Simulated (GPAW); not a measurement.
Computed results, one entry a study.

```json
{"subject": "Quasiparticle gap of BeS (honeycomb monolayer) in GPAW", "lattice_ang": [[3.4179, 0.0, 0.0], [-1.709, 2.96, 0.0], [0.0, 0.0, 11.4]], "atoms": [["Be", 0.3333, 0.6667, 0.4998], ["S", 0.6667, 0.3333, 0.5002]], "method": "DFT, LDA, plane waves, PAW (and 1 further level or step)", "program": "GPAW 26.7.0", "settings_of_one_run": "cutoff 700 eV, GPAW PAW setups 1.2.1 data release, 9×9×1 k-mesh", "cost": "5 runs, 8.6 min in all on 4 MPI ranks of Arm Neoverse V1, shared host (the runs of this entry)", "notes": "Values taken over the cell’s volume include its vacuum. The start is a generated structure, not a measured one. Bands and cutoff are finite, so the gap is not at the basis limit. The miss can reach some tenths of an eV and take either sign; the mesh is an error of its own.", "results": {"lda_gap": "4.29 eV, indirect", "g0w0_gap_on_the_mesh": "7.02 eV", "gw_settings": "12×12×1 mesh, 121 bands, screening to 60 eV, full frequency, Hilbert transform", "known_limits": "not at the basis limit"}}
```

[Paths, hosts, dates, memory and timing lines, banners, echoed tables and standing remarks are left out of the program output.]

[Logs are printed without paths, hosts, clocks, repeated set-up lines and the standing remarks that a program may print on its own settings, such as how far it seeks lower states.]

[Runs of the session that timed out or met a known fault of the program may be left out.]

[Hosts, paths, dates, database ids (printed as entryN), source tags and the programs' standing remarks are cut or masked in the printed files.]
